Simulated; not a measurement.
# Simulated STM of Nb(321), part 3 of 4

Wanted: filled- and empty-state images of Nb(321).

Plane-wave DFT, PBE-D3(BJ), built-in PAW (the session's first sound run).

So far, work function, upper face (eV): step 2 (relaxing the slab) 4.03; step 3 (band densities for the images) 4.03.

## 4. Another functional: hamiltonian.xc = "lda"

This step: plane-wave DFT, LDA, built-in PAW; Tersoff-Hamann images, but for the change named below.

The geometry is kept and the functional is LDA; other changes against the main runs: but for the change named below files and no dispersion term, which doesn't act on the electrons.

File input.yaml:

```yaml
crystal:
  lattice:
    - [2.85788383, 0.0, 0.0]
    - [-0.95262794, 7.12881477, 0.0]
    - [0.0, 0.0, 25.8196209831]
  atoms:
    - { symbol: Nb, position: [0.64285714, 0.92857143, 0.3292070014] }
    - { symbol: Nb, position: [0.85714286, 0.57142857, 0.3633656011] }
    - { symbol: Nb, position: [0.07142857, 0.21428571, 0.3975242008] }
    - { symbol: Nb, position: [0.2920194316, 0.8574794604, 0.4267138112] }
    - { symbol: Nb, position: [0.4987498235, 0.5000784314, 0.4617985587] }
    - { symbol: Nb, position: [0.7225990665, 0.1408392841, 0.4961954828] }
    - { symbol: Nb, position: [0.9504958903, 0.7901771116, 0.5295259095] }
    - { symbol: Nb, position: [0.1572768467, 0.4328344428, 0.561285343] }
    - { symbol: Nb, position: [0.3829931459, 0.0722984662, 0.5972684282] }
    - { symbol: Nb, position: [0.5967254427, 0.7125991982, 0.6293944148] }
    - { symbol: Nb, position: [0.8110596739, 0.3721308547, 0.6555387761] }
kpoints:
  mp_grid: { grid: [22, 10, 1] }
hamiltonian:
  xc: lda
scf:
  occupations: { method: fermi_dirac, width: 0.05 }
  convergence: { dr2_threshold: 1.0e-09 }
  n_extra_bands: 23
efield:
  axis: 3
  dipole_correction: true
  ramp_position: 0.97
  ramp_width: 0.06
output:
  band_densities: [{ e_range: [-0.7, 0] }, { e_range: [0, 0.7] }]
  write_potential: true
  write_density: true
  volumetric_format: npy
```

On the command line:

```bash
$ dft run input.yaml --threads 4 --pin off --max-ram 6144MiB --backend cpu --events-out ev --progress --plain --runs-dir out
```

Numbers of over 12 decimals in the logs are rounded to 6 here.

Output:

```text
[...]
Crystal: 11 atoms, lattice volume = 526.032 Å³
Basis set: ecut = 420 eV, 10283 PW (Γ)
Bands: 95, of which v1, the nominal top of the filled ones, is band 72 counted from 1 (71 counted from 0)
Symmetry: 1 space group operations
[...]
k-points: 112 of 220 (time reversal used)
[...]
SCF iter   1: F=—  HF=-48861.802818 eV  |F-HF|=—  |Δ(HF+E_count)|=         —  Δρ=9.64e-3  dr2=7.62e0  ethr=1.77e-3  p=-0.020 e·Å  D=-6.80e-3 V/Å  ΔV_dip=0.18 eV  dr2_dipole=1.22e-3  V_vac-E_F(+/−)=4.79/4.61 eV  ⟨swp⟩=8.4  Hψ=48796  notcnv=0  defer=462
[...]
SCF iter  11: F=-48861.573820 eV  HF=-48861.573820 eV  |F-HF|=3.57e-10  |Δ(HF+E_count)|=  3.42e-10  Δρ=9.08e-8  dr2=1.59e-10  ethr=1.00e-12  p=-0.018 e·Å  D=-6.18e-3 V/Å  ΔV_dip=0.16 eV  dr2_dipole=1.99e-12  V_vac-E_F(+/−)=4.30/4.14 eV  ⟨swp⟩=15.7  Hψ=36802  notcnv=0
SCF 1 converged in 11 iterations: F = -48861.573820 eV  dr2 = 1.59e-10
[...]
SCF converged after 11 iterations
Free energy (F): -48861.573820 eV
[...]
Internal energy: -48861.448310 eV  (E = F + TS)
E sigma→0 (E₀):  -48861.511065 eV
Entropy (-TS):   -0.125510 eV (-11.410 meV/atom)
Fermi energy:    4.099615 eV
Dipole field:    D = -0.006185 V/Å  (p = -0.017981 e·Å, saw-weighted, corrected)
Work function:   Φ+ = 4.3012 eV   Φ− = 4.1415 eV
[...]
--- Band table (eV; the first three rows and the last of 112) ---
  k-point 0: bands = [... 68 lower, 3.9255, 4.0388, 4.0597, 4.1918, 4.2223, 4.3037, 4.4854, 4.7043, ... 19 higher]
  k-point 1: bands = [... 68 lower, 3.8350, 4.0018, 4.0665, 4.2125, 4.2861, 4.3371, 4.4210, 4.6040, ... 19 higher]
  k-point 2: bands = [... 68 lower, 3.7166, 3.9782, 4.0604, 4.2003, 4.2829, 4.3401, 4.4110, 4.6013, ... 19 higher]
  k-point 111: bands = [... 68 lower, 3.8011, 3.9469, 4.2424, 4.3291, 4.6923, 4.8504, 5.2938, 5.3866, ... 19 higher]
--- Band densities, each state counted as filled ---
  window                                       electrons  max residual (eV)  cut levels
  e_range: [-0.7, 0]                           11.527273             5.8e-6           0
  e_range: [0, 0.7]                             8.236364             5.0e-4           0
```

Elapsed: 2.4 min, on 4 threads of Intel Xeon Platinum 8375C at 2.90GHz (Ice Lake), shared host; peak memory 5.4 GiB; 9.5 min of CPU time.

This step gave:

```
energy at zero smearing        : -48861.5111 eV
work function, upper face      : 4.301 eV
work function, lower face      : 4.141 eV
dipole along the normal        : -0.01798 e·Å
decay constant at -0.7 V       : 1.106 Å⁻¹
decay constant at +0.7 V       : 1.052 Å⁻¹
step between the vacuum levels : 0.1597 eV
```

Tip height over the top atom over a1 and a2. Constant current at the density 1.747e-04 e/Å^3, sample bias -0.7 V.

Ten even steps from '0' (2.92 Å) to '9' (3.80 Å):
```
00000000000000000000
00000000000000000000
00000000000000000000
00000000000000000000
11111111111111111111
22222222222222222222
33333333333333333333
44444444444444444444
55555555555555555555
66666777777776666666
77777777777777777777
88888888888888888888
99999999999999999999
99999999999999999999
99999999999999999999
99999999999999999999
99999999999999999999
99999999999999999999
88888888888888888888
77777777777777777777
66666666666666666666
44444444444444444444
33333333333333333333
22222222222222222222
11111111110000000000
```
Columns: a1 from 0 to 0.95; rows upwards: a2 from 0 to 0.96.

Tip height over the top atom over a1 and a2. Constant current at the density 2.337e-04 e/Å^3, sample bias +0.7 V.

Ten even steps from '0' (2.84 Å) to '9' (3.81 Å):
```
00000000000000000000
00000000000000000000
11111111111110000011
12222222111111111111
22222222222222222222
33333333333333333333
44444455555555555554
55555555666666665555
66666666666666666666
77777777777777777777
88888888888888888888
88889999999999998888
99999999999999999999
99999999999999999999
99999999999999999999
99999999999999999999
99999999999999999999
88889999999988888888
88888888888888887778
77777777777777766666
55566666666555555555
44444444444444444444
22233333333222222222
11111111111111111111
00000000000000000000
```
Columns: a1 from 0 to 0.95; rows upwards: a2 from 0 to 0.96.

The work function comes to 4.30 eV, +0.27 eV from the first level.

## 5. Another functional: hamiltonian.xc = "r2scan"

This step: plane-wave DFT, r2SCAN, built-in PAW; Tersoff-Hamann images, but for the change named below.

The geometry is kept and the functional is r2SCAN; other changes against the main runs: but for the change named below files, cutoff 420 → 500 and no dispersion term, which doesn't act on the electrons.

Edit input.yaml of step 4 so:

```diff
@@ -20,3 +20,3 @@
 hamiltonian:
-  xc: lda
+  xc: r2scan
 scf:
```

Output:

```text
[...]
Crystal: 11 atoms, lattice volume = 526.032 Å³
Basis set: ecut = 500 eV, 13343 PW (Γ), exchange–correlation on 96×216×768 points (64 copies of the dense FFT grid, shifted against one another)
Bands: 95, of which v1, the nominal top of the filled ones, is band 72 counted from 1 (71 counted from 0)
Symmetry: 1 space group operations
[...]
k-points: 112 of 220 (time reversal used)
[...]
SCF iter   1: F=—  HF=-50193.887795 eV  |F-HF|=—  |Δ(HF+E_count)|=         —  Δρ=1.08e-2  dr2=8.83e0  dr2_τ=2.16e-1  ethr=1.77e-3  p=-0.020 e·Å  D=-6.80e-3 V/Å  ΔV_dip=0.18 eV  dr2_dipole=6.00e-4  V_vac-E_F(+/−)=4.49/4.32 eV  ⟨swp⟩=8.6  Hψ=49114  notcnv=0  defer=562
[...]
SCF iter  12: F=-50193.633060 eV  HF=-50193.633060 eV  |F-HF|=3.27e-10  |Δ(HF+E_count)|=  5.75e-10  Δρ=8.29e-8  dr2=8.90e-11  dr2_τ=3.50e-12  ethr=1.00e-12  p=-0.021 e·Å  D=-7.25e-3 V/Å  ΔV_dip=0.19 eV  dr2_dipole=1.50e-14  V_vac-E_F(+/−)=4.04/3.85 eV  ⟨swp⟩=15.9  Hψ=38243  notcnv=0
SCF 1 converged in 12 iterations: F = -50193.633060 eV  dr2 = 8.90e-11
[...]
WARN: The input density's exchange-correlation potential varies sharply where the density is thin. Do not read a vacuum level from v_tot or v_xc, or from such a field of the output density. On a cell that repeats whose density bears no net charge and no dipole along the vacuum's axis use v_es (v_loc + v_h of the components); under efield.dipole_correction with no amplitude use v_es + v_field, which holds any external [...]
SCF converged after 12 iterations
Free energy (F): -50193.633060 eV
[...]
Internal energy: -50193.516718 eV  (E = F + TS)
E sigma→0 (E₀):  -50193.574889 eV
Entropy (-TS):   -0.116342 eV (-10.577 meV/atom)
Fermi energy:    4.361206 eV
Dipole field:    D = -0.007247 V/Å  (p = -0.021067 e·Å, saw-weighted, corrected)
Work function:   Φ+ = 4.0419 eV   Φ− = 3.8548 eV
[...]
--- Band table (eV; the first three rows and the last of 112) ---
  k-point 0: bands = [... 68 lower, 4.1543, 4.2598, 4.3064, 4.4636, 4.5322, 4.5980, 4.7663, 4.9558, ... 19 higher]
  k-point 1: bands = [... 68 lower, 4.0771, 4.2209, 4.3152, 4.5177, 4.5832, 4.6253, 4.7033, 4.8557, ... 19 higher]
  k-point 2: bands = [... 68 lower, 3.9789, 4.2201, 4.3197, 4.4925, 4.5683, 4.6210, 4.6890, 4.8900, ... 19 higher]
  k-point 111: bands = [... 68 lower, 4.0174, 4.1530, 4.5116, 4.5887, 4.9973, 5.1420, 5.6141, 5.7265, ... 19 higher]
--- Band densities, each state counted as filled ---
  window                                       electrons  max residual (eV)  cut levels
  e_range: [-0.7, 0]                           11.000000             5.6e-6           0
  e_range: [0, 0.7]                             7.763636             4.1e-4           0
```

It took 6.8 min on 4 threads; peak memory 5.4 GiB; 27 min of CPU time.

This step gave:

| Quantity | Value |
| --- | --- |
| energy at zero smearing | -50193.5749 eV |
| work function, upper face | 4.042 eV |
| work function, lower face | 3.855 eV |
| dipole along the normal | -0.02107 e·Å |
| decay constant at -0.7 V | 1.091 Å⁻¹ |
| decay constant at +0.7 V | 1.033 Å⁻¹ |
| step between the vacuum levels | 0.1871 eV |

Tip height over the top atom over a1 and a2. Constant current at the density 1.767e-04 e/Å^3, sample bias -0.7 V.

Ten even steps from '_' (2.95 Å) to '@' (3.79 Å):
```
________________________________________________
________________________________________________
________________________________________________
________________________________________________
................................................
::::::::::::::::::::::::::::::::::::::::::::::::
------------------------------------------------
================================================
++++++++++++++++++++++++++++++++++++++++++++++++
************************************************
################################################
##%%%%%%%%%%%%%%%%%%%%%%%%%%%%%%%%%%############
%%%%%%%%%%%%%%%%%%%%%%%%%%%%%%%%%%%%%%%%%%%%%%%%
@@@@@@@@@@@@@@@@@@@@@@@@@@@@@@@@@@@@@@@@@@@@@@@@
@@@@@@@@@@@@@@@@@@@@@@@@@@@@@@@@@@@@@@@@@@@@@@@@
@@@@@@@@@@@@@@@@@@@@@@@@@@@@@@@@@@@@@@@@@@@@@@@@
@@@@@@@@@@@@@@@@@@@@@@@@@@@@@@@@@@@@@@@@@@@@@@@@
@@@@@@@@@@@@@@@@@@@@@@@@@@@@@@@@@@@@@@@@@@@@@@@@
@@@@@@@@@@@@@@@@@@@@@@@@@@@@@@@@@@@@@@@@@@@@@@@@
%%%%%%%%%%%%%%%%%%%%%%%%%%%%%%%%%%%%%%%%%%%%%%%%
##############%%%%%%%%%%########################
**************########**************************
++++++++++++++++++++++++++++++++++++++++++++++++
================================================
------------------------------------------------
::::::::::::::::::::::::::......................
............................________________....
```
Columns: a1 from 0 to 0.958; rows upwards: a2 from 0 to 0.963.

Tip height over the top atom over a1 and a2. Constant current at the density 2.418e-04 e/Å^3, sample bias +0.7 V.

Values in Å, 12 rows by 16 columns, each cell a mean:
```
2.85 2.86 2.87 2.87 2.87 2.87 2.87 2.87 2.86 2.85 2.85 2.84 2.84 2.84 2.84 2.85
2.99 2.99 2.99 2.99 2.99 2.99 2.99 2.99 2.98 2.98 2.97 2.97 2.97 2.97 2.98 2.98
3.20 3.20 3.20 3.20 3.20 3.20 3.20 3.20 3.20 3.19 3.19 3.19 3.19 3.19 3.19 3.20
3.41 3.41 3.41 3.41 3.41 3.41 3.42 3.42 3.42 3.42 3.41 3.41 3.41 3.41 3.41 3.41
3.59 3.59 3.59 3.60 3.60 3.60 3.61 3.61 3.61 3.61 3.61 3.60 3.60 3.59 3.59 3.59
3.71 3.71 3.72 3.72 3.73 3.73 3.74 3.74 3.74 3.74 3.73 3.73 3.72 3.72 3.71 3.71
3.77 3.78 3.78 3.79 3.80 3.80 3.80 3.80 3.80 3.80 3.79 3.79 3.78 3.78 3.77 3.77
3.77 3.77 3.78 3.78 3.79 3.79 3.80 3.80 3.79 3.79 3.78 3.77 3.77 3.76 3.76 3.76
3.66 3.67 3.68 3.69 3.69 3.70 3.70 3.69 3.69 3.68 3.67 3.67 3.66 3.65 3.65 3.66
3.47 3.48 3.49 3.50 3.50 3.50 3.50 3.50 3.49 3.48 3.47 3.46 3.46 3.45 3.46 3.46
3.20 3.21 3.22 3.22 3.23 3.23 3.23 3.22 3.21 3.20 3.19 3.18 3.18 3.17 3.18 3.18
2.93 2.94 2.95 2.96 2.96 2.96 2.96 2.95 2.95 2.94 2.93 2.92 2.91 2.91 2.92 2.92
```
Columns: a1 from 0 to 0.958; rows upwards: a2 from 0 to 0.963.

The work function comes to 4.04 eV, +0.01 eV from the first level.

## 6. The same run with other settings

This step: plane-wave DFT, PBE-D3(BJ), built-in PAW; Tersoff-Hamann images.

A run with a changed input: it repeats the earlier run that gave the images with kpoints.mp_grid.grid from [22, 10, 1] to [5, 2, 1]; its output block differs too.

Edit input.yaml of step 5 so:

```diff
@@ -18,5 +18,6 @@
 kpoints:
-  mp_grid: { grid: [22, 10, 1] }
+  mp_grid: { grid: [5, 2, 1] }
 hamiltonian:
-  xc: r2scan
+  xc: pbe
+  dispersion: d3bj
 scf:
```

Output:

```text
[...]
Crystal: 11 atoms, lattice volume = 526.032 Å³
Basis set: ecut = 420 eV, 10283 PW (Γ)
Bands: 95, of which v1, the nominal top of the filled ones, is band 72 counted from 1 (71 counted from 0)
Symmetry: 1 space group operations
[...]
k-points: 6 of 10 (time reversal used)
[...]
SCF iter   1: F=—  HF=-50075.351781 eV  |F-HF|=—  |Δ(HF+E_count)|=         —  Δρ=8.74e-3  dr2=6.55e0  ethr=1.77e-3  p=-0.020 e·Å  D=-6.80e-3 V/Å  ΔV_dip=0.18 eV  dr2_dipole=1.46e-2  V_vac-E_F(+/−)=4.54/4.36 eV  ⟨swp⟩=8.7  Hψ=2605  notcnv=0  defer=26
[...]
SCF iter  11: F=-50075.162608 eV  HF=-50075.162608 eV  |F-HF|=1.16e-10  |Δ(HF+E_count)|=   3.15e-9  Δρ=1.82e-7  dr2=3.73e-10  ethr=1.00e-12  p=-0.018 e·Å  D=-6.18e-3 V/Å  ΔV_dip=0.16 eV  dr2_dipole=1.60e-13  V_vac-E_F(+/−)=4.07/3.91 eV  ⟨swp⟩=22.0  Hψ=2362  notcnv=0
SCF 1 converged in 11 iterations: F = -50075.162608 eV  dr2 = 3.73e-10
[...]
SCF converged after 11 iterations
Free energy (F): -50075.162608 eV
[...]
Internal energy: -50075.017604 eV  (E = F + TS)
E sigma→0 (E₀):  -50075.090106 eV
Entropy (-TS):   -0.145005 eV (-13.182 meV/atom)
Fermi energy:    4.339113 eV
Dipole field:    D = -0.006184 V/Å  (p = -0.017977 e·Å, saw-weighted, corrected)
Work function:   Φ+ = 4.0746 eV   Φ− = 3.9149 eV
[...]
--- Band table (eV; the first three rows and the last of 6) ---
  k-point 0: bands = [... 68 lower, 4.1845, 4.2888, 4.3137, 4.4450, 4.4842, 4.5622, 4.7381, 4.9530, ... 19 higher]
  k-point 1: bands = [... 68 lower, 4.0544, 4.1940, 4.2330, 4.2600, 4.4115, 4.4818, 4.8877, 5.1171, ... 19 higher]
  k-point 2: bands = [... 68 lower, 3.9514, 4.0387, 4.0573, 4.1271, 4.2744, 4.3180, 4.4027, 4.5530, ... 19 higher]
  k-point 5: bands = [... 68 lower, 3.9463, 4.0819, 4.3311, 4.4803, 4.7661, 4.9320, 5.3254, 5.4472, ... 19 higher]
--- Band densities, each state counted as filled ---
  window                                       electrons  max residual (eV)  cut levels
  e_range: [-0.7, 0]                           13.200000             4.5e-6           0
  e_range: [0, 0.7]                             7.600000             8.7e-5           0
```

It took 10 s on 4 threads; peak memory 1.3 GiB; 39 s of CPU time.

```csv
quantity,this run,earlier run,difference
"work function, upper face (eV)",4.075,4.034,0.041
"work function, lower face (eV)",3.915,3.872,0.043
dipole along the normal (e·Å),-0.01798,-0.01827,2.9e-4
decay constant at -0.7 V (Å⁻¹),1.060,1.061,-0.0012
"corrugation at -0.7 V, setpoint from 3.5 Å (Å)",0.9870,0.9034,0.084
decay constant at +0.7 V (Å⁻¹),1.027,1.004,0.022
"corrugation at +0.7 V, setpoint from 3.5 Å (Å)",1.060,1.019,0.041
```

What moves beyond 0.01 in its unit (for the dipole 0.5 % and 5e-5 e·Å, for corrugations under 0.1 Å a tenth of their size): corrugation at -0.7 V, setpoint from 3.5 Å (+0.0836 Å), work function, lower face (+0.0433 eV), corrugation at +0.7 V, setpoint from 3.5 Å (+0.0409 Å), work function, upper face (+0.0407 eV) and dipole along the normal (+0.000294 e·Å), among others.

The change shows in the results, which are not taken further.

[end of part 3 of 4]

[Logs are printed without paths, hosts, clocks, repeated set-up lines and the standing remarks that a program may print on its own settings, such as how far it seeks lower states.]

[Hosts, paths, dates, database ids (printed as entryN), source tags and the programs' standing remarks are cut or masked in the printed files.]
